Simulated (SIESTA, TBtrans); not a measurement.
# Transport through 21 atomic layers of Ge(001), Ge-terminated, between Au(100) leads (relaxed at zero bias, lead layers held), part 2 of 2

Which level of theory is enough for the transmission of 21 atomic layers of Ge(001), Ge-terminated, between Au(100) leads (relaxed at zero bias, lead layers held)? The current runs along the third cell vector; the first and last atoms are layers of the leads.

SIESTA 5.4.2 and TBtrans 5.4.2; PBE, numerical atomic orbitals (DZP), PseudoDojo norm-conserving files converted to PSML; other levels are named step by step (the session's first sound run).

So far, conductance (G₀): step 5 (transmission at zero bias, case PBE, DZP, periodic) 0.0703. Also open channels of the lead: step 5 1.83.

## 6. Self-consistent junction, 0 V, case basis SZP

This step: PBE, numerical atomic orbitals (SZP), PseudoDojo norm-conserving files converted to PSML; periodic run of the junction (SIESTA 5.4.2).

Changed here: basis SZP. A smaller basis is cheaper as a rule and a larger one more complete; the conductance shows what that is worth. The electrode was run again at this level first.

File DEV.fdf:

```
SystemLabel DEV
NumberOfAtoms 47
NumberOfSpecies 2
%block ChemicalSpeciesLabel
  1 79 Au
  2 32 Ge
%endblock ChemicalSpeciesLabel
LatticeConstant 1.0 Ang
%block LatticeVectors
  4.170000 0.000000 0.000000
  0.000000 4.170000 0.000000
  0.000000 0.000000 56.441032
%endblock LatticeVectors
AtomicCoordinatesFormat Ang
%block AtomicCoordinatesAndAtomicSpecies
  0.000000 0.000000 1.042500 1
  2.085000 2.085000 1.042500 1
  2.085000 0.000000 3.127500 1
  0.000000 2.085000 3.127500 1
  0.000000 0.000000 5.212500 1
  2.085000 2.085000 5.212500 1
  2.085000 0.000000 7.297500 1
  0.000000 2.085000 7.297500 1
  -0.000000 0.000000 9.348392 1
  2.085000 2.085000 9.310881 1
  2.085000 -0.000000 11.266019 1
  0.000000 2.085000 11.552116 1
  0.000000 -0.000000 13.079261 2
  2.085000 -0.000000 14.532591 2
  2.085000 2.085000 15.940665 2
  -0.000000 2.085000 17.340745 2
  -0.000000 -0.000000 18.734068 2
  2.085000 -0.000000 20.138116 2
  2.085000 2.085000 21.541870 2
  -0.000000 2.085000 22.952236 2
  -0.000000 0.000000 24.360285 2
  2.085000 -0.000000 25.769659 2
  2.085000 2.085000 27.178246 2
  -0.000000 2.085000 28.586663 2
  -0.000000 -0.000000 29.996236 2
  2.085000 0.000000 31.404122 2
  2.085000 2.085000 32.814145 2
  0.000000 2.085000 34.217598 2
  0.000000 -0.000000 35.621161 2
  2.085000 -0.000000 37.014235 2
  2.085000 2.085000 38.413828 2
  -0.000000 2.085000 39.823427 2
  -0.000000 -0.000000 41.277495 2
  2.085000 0.000000 42.805740 1
  0.000000 2.085000 43.095606 1
  0.000000 0.000000 45.018822 1
  2.085000 2.085000 45.054346 1
  2.085000 0.000000 47.083153 1
  -0.000000 2.085000 47.082266 1
  0.000000 0.000000 49.143532 1
  2.085000 2.085000 49.143532 1
  2.085000 0.000000 51.228532 1
  0.000000 2.085000 51.228532 1
  0.000000 0.000000 53.313532 1
  2.085000 2.085000 53.313532 1
  2.085000 0.000000 55.398532 1
  0.000000 2.085000 55.398532 1
%endblock AtomicCoordinatesAndAtomicSpecies
XC.Functional GGA
XC.Authors PBE
PAO.BasisSize SZP
PAO.EnergyShift 0.01 Ry
PAO.SplitNorm 0.15
Mesh.Cutoff 300 Ry
ElectronicTemperature 300 K
Spin non-polarized
MaxSCFIterations 200
SCF.MustConverge true
SCF.DM.Tolerance 0.0001
SCF.H.Tolerance 0.001 eV
SCF.Mixer.Method Pulay
SCF.Mixer.Weight 0.05
SCF.Mixer.History 10
WriteMullikenPop 1
%block kgrid.MonkhorstPack
  6 0 0 0.0
  0 6 0 0.0
  0 0 2 0.0
%endblock kgrid.MonkhorstPack
%block TS.Elecs
  Left
  Right
%endblock TS.Elecs
%block TS.Elec.Left
  HS ELEC.TSHS
  DM-init bulk
  chemical-potential Left
  semi-inf-direction -A3
  electrode-position 1
  bulk true
  Eta 0.0001 eV
  Out-of-core true
  tbt.Out-of-core false
%endblock TS.Elec.Left
%block TS.Elec.Right
  HS ELEC.TSHS
  DM-init bulk
  chemical-potential Right
  semi-inf-direction +A3
  electrode-position end -1
  bulk true
  Eta 0.0001 eV
  Out-of-core true
  tbt.Out-of-core false
%endblock TS.Elec.Right
%block TS.ChemPots
  Left
  Right
%endblock TS.ChemPots
%block TS.ChemPot.Left
  mu V/2
  contour.eq
    begin
      C-Left
      T-Left
    end
%endblock TS.ChemPot.Left
%block TS.Contour.C-Left
  part circle
  from -130.0 eV + V/2 to -10 kT + V/2
  points 40
  method g-legendre
%endblock TS.Contour.C-Left
%block TS.Contour.T-Left
  part tail
  from prev to inf
  points 10
  method g-fermi
%endblock TS.Contour.T-Left
%block TS.ChemPot.Right
  mu -V/2
  contour.eq
    begin
      C-Right
      T-Right
    end
%endblock TS.ChemPot.Right
%block TS.Contour.C-Right
  part circle
  from -130.0 eV - V/2 to -10 kT - V/2
  points 40
  method g-legendre
%endblock TS.Contour.C-Right
%block TS.Contour.T-Right
  part tail
  from prev to inf
  points 10
  method g-fermi
%endblock TS.Contour.T-Right
TS.Elecs.Neglect.Principal true
TS.Contours.Eq.Pole 2.5 eV
%block TS.Contours.nEq
  neq
%endblock TS.Contours.nEq
%block TS.Contour.nEq.neq
  part line
  from -|V|/2 - 5 kT to |V|/2 + 5 kT
  delta 0.02 eV
  method mid-rule
%endblock TS.Contour.nEq.neq
Diag.ParallelOverK true
SaveElectrostaticPotential true
DM.UseSaveDM true
SolutionMethod diagon
TS.HS.Save true
```

Command:

```bash
OMP_NUM_THREADS=1 mpirun -n 4 siesta DEV.fdf > szp.scf0.out
```

Elapsed: 8.2 min, on 4 MPI ranks of Arm Neoverse V1, shared host; peak memory 1.5 GiB.

This step gave:

```yaml
free_energy: -155817.5430 eV
fermi_energy: -2.664 eV
orbitals: 632
lead_step: -0.02563 eV
```

Counted from each run's Fermi level, the end layer's on-site energies lie 0.026 eV from those of the bulk electrode, a small step on average. The largest force on an atom between the electrode layers is 0.55 eV/Å.

## 7. Transmission at zero bias, case basis SZP

This step: PBE, numerical atomic orbitals (SZP), PseudoDojo norm-conserving files converted to PSML; Hamiltonian of the periodic cell between leads' self-energies (TBtrans 5.4.2).

File TBT.fdf:

```
TS.Voltage 0 eV
TBT.HS DEV.TSHS
%block TBT.k
  8 0 0 0.0
  0 8 0 0.0
  0 0 1 0.0
%endblock TBT.k
%block TBT.Contour.line
  from -1.02 eV to 1.02 eV
  delta 0.04 eV
  method mid-rule
%endblock TBT.Contour.line
TBT.T.Bulk true
TBT.DOS.Gf true
TBT.T.Eig 3
TBT.Elecs.Eta 0.0001 eV
%include DEV.fdf
```

Command:

```bash
OMP_NUM_THREADS=1 mpirun -n 4 tbtrans TBT.fdf > szp.tbt0.out
```

Elapsed: 69 s, on 4 MPI ranks; peak memory 0.21 GiB.

Numbers from this step:

* transmission at the Fermi level: 0.06318
* open channels of the lead: 1.828
* conductance: 0.06073 G₀
* conductance per area: 2.71e13 S/m²
* thermopower: -27.76 μV/K

One spin. Transmission against energy, zero at the Fermi level:

```tsv
energy (eV)	transmission
-1.000	0.195
-0.920	0.269
-0.880	0.269
-0.800	0.124
-0.720	0.0882
-0.600	0.0144
-0.520	0.0392
-0.440	0.106
-0.400	0.116
-0.320	0.0612
-0.240	0.0303
-0.160	0.0208
-0.040	0.0518
0.000	0.0632
0.040	0.0709
0.160	0.0856
0.240	0.104
0.320	0.134
0.440	0.178
0.520	0.176
0.600	0.165
0.720	0.178
0.800	0.188
0.920	0.243
1.000	0.242
```

The conductance is 0.0607 G0, 14 % under that of the case PBE, DZP, periodic. The largest eigenchannels at the Fermi level pass 0.054 and 0.0090 (means over the transverse mesh). The thermopower is negative, since T(E) rises through the Fermi level. Per area that is a resistance of 0.0370 Ω µm².

## 8. Levels compared

This step: transmission of one junction over levels of basis, functional and code, with cost (SIESTA post-processed).

The levels are set side by side. They share one geometry, unless a row names other leads, so they differ by the settings that each row names.

Times from shared hosts. Ladder, by row:

```tsv
level	program	T at E_F, sum over listed spins	conductance (G0)	r.m.s. of T(E) from the first row	core-minutes, all zero-bias steps
PBE, DZP, periodic	TBtrans	0.07344	0.07028	0	95.33
basis SZP	TBtrans	0.06318	0.06073	0.01938	37.88
```

1e-10 stands for smaller values and for energies where a level's lead has no channel. The transmission by energy, zero at the Fermi level:

```tsv
energy (eV)	PBE, DZP, periodic	basis SZP
-1.000	0.232	0.195
-0.920	0.260	0.269
-0.840	0.242	0.201
-0.800	0.151	0.124
-0.720	0.0900	0.0882
-0.600	0.0157	0.0144
-0.520	0.0443	0.0392
-0.440	0.101	0.106
-0.320	0.0717	0.0612
-0.240	0.0354	0.0303
-0.160	0.0230	0.0208
-0.040	0.0578	0.0518
0.000	0.0734	0.0632
0.040	0.0839	0.0709
0.160	0.0982	0.0856
0.240	0.120	0.104
0.320	0.152	0.134
0.440	0.174	0.178
0.520	0.169	0.176
0.600	0.169	0.165
0.720	0.195	0.178
0.800	0.205	0.188
0.920	0.253	0.243
1.000	0.237	0.242
```

## 9. Outcome

| Item | Value |
| --- | --- |
| conductance, PBE, DZP, periodic | 0.0703 G₀ |
| conductance, basis SZP | 0.0607 G₀ |
| largest force component left on a free atom in the relaxation shown, at its settings | 0.0988 eV/Å |

What this shows: The conductance is 0.0703 G0 by PBE, DZP, periodic and spans 0.0607 (basis SZP) to 0.0703 G0 (PBE, DZP, periodic) over the 2 levels of the ladder counted here; side tests aren't counted. So the choice matters moderately. In the case PBE, DZP, periodic the junction passes 3.8 % of what the lead's channels allow. Among rungs that give a conductance the cost spans 38 to 95 core-minutes on shared hosts, where costs within about 30 % count as alike and the number of cycles enters too; no other level comes within 10 % of the conductance by PBE, DZP, periodic. The transverse mesh and the energy step were not refined, so the conductance is not shown to be converged. The barrier is strained to the lead's lattice, with one termination and registry; semilocal functionals give it too small a gap. Spin-orbit coupling is left out. Of the session's 8 records, 1 is not shown: repeated electrode runs and relaxations, cycles of the same form as earlier ones, some side tests of settings, or summaries that rest on unsound runs.

[Logs are printed without paths, hosts, clocks, repeated set-up lines and the standing remarks that a program may print on its own settings, such as how far it seeks lower states.]

[Hosts, paths, dates, database ids (printed as entryN), source tags and the programs' standing remarks are cut or masked in the printed files.]
